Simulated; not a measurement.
Entries from a set of simulations; values are calculated unless marked as measured.

### How cost and error scale: generalised stacking fault on (111) (glide set) of a Ge-Si solid solution (72 atoms) repeated

The cell holds 72 atoms: 51 Ge and 21 Si. Cell: a = 6.849 Å, b = 11.862 Å, c = 19.778 Å, α = 90.0°, β = 81.7°, γ = 90.0°. It derives from Ge and Si. diamond-structure Ge (a = 5.5919 A), cell with z along [111], 1 x 3 x 2 periods; the third cell vector is tilted by 0.417 of 1/2[11-2] and lengthened by 0.2 A, so the cell holds one fault (glide set); displaced by a Gaussian of 0.01 A; 21 of 72 Ge sites given to Si at random (lattice constant by Vegard's rule between Ge and Si). The structure's axis is c.

```
method                      : Kohn-Sham DFT, revPBE, PAW (set soft_2), plane waves (and 1 further level or step)
program                     : unnamed code
settings of one run         : cutoff 420 eV, 5×3×2 k-mesh, Fermi-Dirac occupations, smearing width 0.05 eV, threads 4, outputs asked (dos, eigenvalues, forces, populations, stress), repeats 1×1×1, PAW set soft 2
cost                        : 5 runs, 34 min in all on 4 threads of Arm Neoverse V1, shared host (the runs of this entry)
notes                       : The program’s warnings: slots ram shed. 19 levels are partly filled, by over 2 % (on the run’s k-points): no clear gap opens at this level. Levels of broken or missing bonds inside a gap of the host would look the same. The geometry was built by rule, was displaced at random and isn’t relaxed at this level: its force components are 1.9 eV/Å r.m.s. The host structure and its lattice constant were typed by rule, without a check against the phase diagram.
free energy per atom        : -3231.0596 eV/atom
density                     : 4.485 g/cm³
pressure                    : 5.707 GPa
r.m.s. force component      : 1.852 eV/Å
wall time of the 5 DFT runs : 34 min
```

Repeating the cell at Γ samples more k-points: in plane waves the energy difference from the dense mesh goes from 67.4 meV/atom at 72 atoms to 56.7 at 144, and the force difference from 242 to 63 meV/Å. At equal size the support functions lie 1.0 meV/atom below plane waves, likely because their grid holds more waves than 420 eV; no run tests this.

[Logs are printed without paths, hosts, clocks, repeated set-up lines and the standing remarks that a program may print on its own settings, such as how far it seeks lower states.]

[Hosts, paths, dates, database ids (printed as entryN), source tags and the programs' standing remarks are cut or masked in the printed files.]
